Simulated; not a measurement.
# 1T-BiSI bilayer (AA) in a perpendicular field, part 2 of 2

What dipole does a perpendicular field induce in the 1T-BiSI bilayer (AA), and does the gap follow? A positive field points along +c.

Plane-wave DFT, PBEsol-D3(BJ), built-in PAW (the session's first sound run).

So far, gap along the path (eV): step 3 (single point, field 0, start network) 1.64; step 4 (field 0.1 V/Å) 1.56; step 5 (field -0.1 V/Å) 1.72; step 6 (field 0.5 V/Å) 1.22; step 7 (field -0.3 V/Å) 1.81.

## 9. With spin-orbit coupling

This step: plane-wave DFT, PBE, fully relativistic PAW with spin-orbit coupling.

Heavy atoms split their bands by spin-orbit coupling, so this run uses fully relativistic files and two-component states.

Contents of input.yaml:

```yaml
crystal:
  lattice:
    - [4.0590101373, 0.0, 0.0]
    - [-2.0295050686, 3.5152058931, 0.0]
    - [0.0, 0.0, 27.8263941135]
  atoms:
    - { symbol: I, position: [0.6666666667, 0.3333333333, 0.3234339298] }
    - { symbol: Bi, position: [0.0, 0.0, 0.4013997244] }
    - { symbol: S, position: [0.3333333333, 0.6666666667, 0.4506772613] }
    - { symbol: I, position: [0.6666666667, 0.3333333333, 0.5495009064] }
    - { symbol: Bi, position: [0.0, 0.0, 0.627362794] }
    - { symbol: S, position: [0.3333333333, 0.6666666667, 0.6765660702] }
kpoints:
  mp_grid: { grid: [12, 12, 1] }
  band_path:
    path: [[0, 0, 0], [0.5, 0, 0], [0.33333333, 0.33333333, 0], [0, 0, 0]]
    npoints: 16
hamiltonian:
  xc: pbe
  pseudopotentials: { kind: paw_fr }
magnetization:
  noncollinear: true
  spin_orbit: true
scf:
  occupations: { method: fermi_dirac, width: 0.02585 }
  convergence: { dr2_threshold: 1.0e-09 }
efield:
  axis: 3
  dipole_correction: true
  ramp_position: 0.97
  ramp_width: 0.06
  amplitude: 0
output:
  write_potential: true
  write_density: true
  volumetric_format: npy
```

On the command line:

```console
$ dft run input.yaml --threads 4 --pin off --max-ram 6144MiB --backend cpu --events-out ev --progress --plain --runs-dir out
```

Elapsed: 82 s, on 4 threads of Intel Xeon 6975P-C (Granite Rapids), shared host; peak memory 3.4 GiB.

Numbers from this step:

| Quantity | Value |
| --- | --- |
| dipole along the normal | -0.05489 e·Å |
| gap along the path | 0.8117 eV |
| smallest direct gap along the path | 0.8760 eV |
| step between the vacuum levels | 0.6961 eV |
| ionisation energy, upper face | 6.279 eV |
| electron affinity, upper face | 5.467 eV |
| ionisation energy, lower face | 5.582 eV |
| gap, the smaller of path and mesh | 0.8117 eV |

Electronic bands along the path, in eV, zero at the Fermi level of the run, which the smearing sets inside the gap:

| point | band 73 | band 74 | band 75 | band 76 | band 77 | band 78 | band 79 | band 80 |
| --- | --- | --- | --- | --- | --- | --- | --- | --- |
| Γ | -0.65 | -0.65 | -0.54 | -0.54 | 0.42 | 0.42 | 0.82 | 0.82 |
| halfway | -1.06 | -0.95 | -0.66 | -0.57 | 0.96 | 1.25 | 1.44 | 1.76 |
| M | -1.34 | -1.34 | -0.99 | -0.99 | 1.32 | 1.32 | 1.78 | 1.78 |
| halfway | -1.09 | -1.07 | -0.95 | -0.87 | 1.68 | 1.90 | 1.92 | 2.25 |
| K | -1.48 | -1.33 | -0.90 | -0.71 | 1.82 | 1.94 | 2.47 | 2.63 |
| halfway | -0.87 | -0.73 | -0.65 | -0.50 | 1.26 | 1.46 | 1.69 | 1.95 |
| Γ | -0.65 | -0.65 | -0.54 | -0.54 | 0.42 | 0.42 | 0.82 | 0.82 |

The gap is 0.81 eV, with the valence edge 6.28 eV and the conduction edge 5.47 eV under the upper vacuum level.

## 10. With spin-orbit coupling, field -0.2 V/Å

The same in a field along the normal.

input.yaml: that of step 9 with these lines changed.

```diff
@@ -14,5 +14,3 @@
   mp_grid: { grid: [12, 12, 1] }
-  band_path:
-    path: [[0, 0, 0], [0.5, 0, 0], [0.33333333, 0.33333333, 0], [0, 0, 0]]
-    npoints: 16
+  band_path: { path: [[0, 0, 0], [0.12, 0, 0]], npoints: 24 }
 hamiltonian:
@@ -29,5 +27,5 @@
   dipole_correction: true
-  ramp_position: 0.97
-  ramp_width: 0.06
-  amplitude: 0
+  ramp_position: 0.9551
+  ramp_width: 0.0776
+  amplitude: -0.2
 output:
```

It took 64 s on 4 threads; peak memory 3.4 GiB; 4.2 min of CPU time.

Numbers from this step:

```yaml
gap_on_the_k_mesh: 0.9620 eV
dipole_along_the_normal: -0.2310 e·Å
gap_along_the_path: 0.8926 eV
smallest_direct_gap_along_the_path: 0.9185 eV
gap_the_smaller_of_path_and_mesh: 0.8926 eV
```

The dipole is -0.231 e·Å, and the gap 0.893 eV.

## 11. Spin splitting near the zone centre

This step: plane-wave DFT, PBE, fully relativistic PAW with spin-orbit coupling; spin splitting near the zone centre.

Levels that meet at the zone centre are followed outwards; a split that grows in proportion to k gives the Rashba parameter as ΔE/2k.

Numbers from this step:

```yaml
largest_split_over_2k_that_stays_linear_in_k: 2.001 eV Å
```

Groups of levels that meet at the zone centre and whose split, tested at two k, grows in proportion to k or stays under 1 meV; groups that fail this test are left out. Spin splitting, by row:

| level at the first point (eV from the Fermi level) | states | split at k = 0.027 1/A (eV) | split over 2k (eV Å) |
| --- | --- | --- | --- |
| -2.257 | 2 | 0.09 | 1.678 |
| -1.313 | 2 | 0.0283 | 0.5278 |
| 0.4731 | 2 | 0.1073 | 2.001 |
| 0.7499 | 2 | 0.0964 | 1.798 |
| 2.181 | 2 | 0.0622 | 1.16 |
| 2.436 | 2 | 0.0535 | 0.9977 |

## 12. A changed input: basis.ecutrho_ratio = 8

This step: plane-wave DFT, PBEsol-D3(BJ), built-in PAW.

A run with a changed input: it repeats the earlier run at 0.1 V/Å with basis.ecutrho_ratio to 8.

input.yaml, the sections that differ from step 10:

```yaml
kpoints:
  mp_grid: { grid: [12, 12, 1] }
  band_path:
    path: [[0, 0, 0], [0.5, 0, 0], [0.33333333, 0.33333333, 0], [0, 0, 0]]
    npoints: 16
hamiltonian:
  xc: pbesol
  dispersion: d3bj
scf:
  occupations: { method: fermi_dirac, width: 0.02585 }
  convergence: { dr2_threshold: 1.0e-10 }
efield:
  axis: 3
  dipole_correction: true
  ramp_position: 0.9551
  ramp_width: 0.0776
  amplitude: 0.1
basis:
  ecutrho_ratio: 8
# crystal, output: as in step 10
# magnetization: removed
```

The job ended after 11 s (4 threads; peak memory 1.2 GiB; 42 s of CPU time).

Numbers from this step:

```yaml
gap_on_the_k_mesh: 1.577 eV
dipole_along_the_normal: 0.02548 e·Å
gap_along_the_path: 1.557 eV
smallest_direct_gap_along_the_path: 1.815 eV
gap_the_smaller_of_path_and_mesh: 1.557 eV
```

Electronic bands along the path, in eV, zero at the Fermi level of the run, which the smearing sets inside the gap:

| point | band 35 | band 36 | band 37 | band 38 | band 39 | band 40 | band 41 | band 42 |
| --- | --- | --- | --- | --- | --- | --- | --- | --- |
| Γ | -1.47 | -1.17 | -1.17 | -1.10 | 0.75 | 1.33 | 1.65 | 1.65 |
| halfway | -1.76 | -1.52 | -1.37 | -0.98 | 1.13 | 1.76 | 2.32 | 2.45 |
| M | -2.10 | -2.03 | -1.60 | -1.41 | 1.17 | 1.81 | 2.46 | 2.59 |
| halfway | -2.31 | -2.01 | -1.45 | -1.27 | 1.89 | 2.11 | 2.53 | 2.65 |
| K | -2.00 | -1.97 | -1.85 | -1.15 | 2.17 | 2.21 | 2.85 | 2.99 |
| halfway | -1.94 | -1.65 | -1.21 | -0.87 | 1.63 | 1.99 | 2.12 | 2.39 |
| Γ | -1.47 | -1.17 | -1.17 | -1.10 | 0.75 | 1.33 | 1.65 | 1.65 |

| quantity | this run | earlier run | difference |
| --- | --- | --- | --- |
| dipole along the normal (e·Å) | 0.02548 | 0.02548 | -3.2e-6 |
| gap along the path (eV) | 1.557 | 1.557 | -1.7e-5 |
| smallest direct gap along the path (eV) | 1.815 | 1.815 | -2.0e-5 |
| gap on the k-mesh (eV) | 1.577 | 1.578 | -1.7e-5 |

Nothing in the table moves by 0.01 in its unit (for the dipole 0.5 % and 5e-5 e·Å).

## 13. Varying the input: basis.ecutwfc = "800 eV"

Another changed input: it repeats the earlier run at 0.1 V/Å with basis.ecutwfc to 800 eV.

input.yaml: that of step 12 with these lines changed.

```diff
@@ -34,2 +34,2 @@
 basis:
-  ecutrho_ratio: 8
+  ecutwfc: "800 eV"
```

It took 28 s on 4 threads; peak memory 2.1 GiB; 1.9 min of CPU time.

This step gave:

- dipole along the normal: 0.02546 e·Å

Electronic bands along the path, in eV, zero at the Fermi level of the run, which the smearing sets inside the gap:

(Unchanged from step 12.)

| quantity | this run | earlier run | difference |
| --- | --- | --- | --- |
| dipole along the normal (e·Å) | 0.02546 | 0.02548 | -1.9e-5 |
| gap along the path (eV) | 1.557 | 1.557 | -1.4e-4 |
| smallest direct gap along the path (eV) | 1.815 | 1.815 | -1.4e-4 |
| gap on the k-mesh (eV) | 1.577 | 1.578 | -1.4e-4 |

Nothing in the table moves by 0.01 in its unit (for the dipole 0.5 % and 5e-5 e·Å).

## 14. What came out

| Quantity | Value |
| --- | --- |
| gap without field | 1.64 eV |
| ionisation energy, upper face | 6.43 eV |
| electron affinity, upper face | 4.79 eV |
| step between the vacuum levels | 0.783 eV |
| equivalent conductor thickness, atoms held | 11.1 Å |
| largest split over 2k that stays linear in k at -0.2 V/Å | 2.00 eV Å |

**Reading.** The induced dipole equals that of a perfect conductor 11.06 Å thick, while the outer atoms lie 9.83 Å apart; an out-of-plane ε follows only once a thickness t is chosen, by 1 − 1/ε = 11.06 Å / t. The two faces differ: the vacuum level above lies 0.78 eV higher than the one below. The gap goes from 1.64 eV to 1.22 eV at 0.5 V/Å. With the field reversed the gap is 1.81 eV at -0.3 V/Å. Semilocal functionals give gaps that are too small, and excitons are not included. The field series itself is without spin-orbit coupling. With this functional, D3(BJ) tends to leave the relaxed cell short of measured lattice constants, by some per cent.

[Logs are printed without paths, hosts, clocks, repeated set-up lines and the standing remarks that a program may print on its own settings, such as how far it seeks lower states.]

[Hosts, paths, dates, database ids (printed as entryN), source tags and the programs' standing remarks are cut or masked in the printed files.]

[Maps of the electrostatic potential energy from the program leave out the sawtooth potential of an applied field or a dipole correction, so their vacuum need not be flat; planar profiles and work functions include it.]
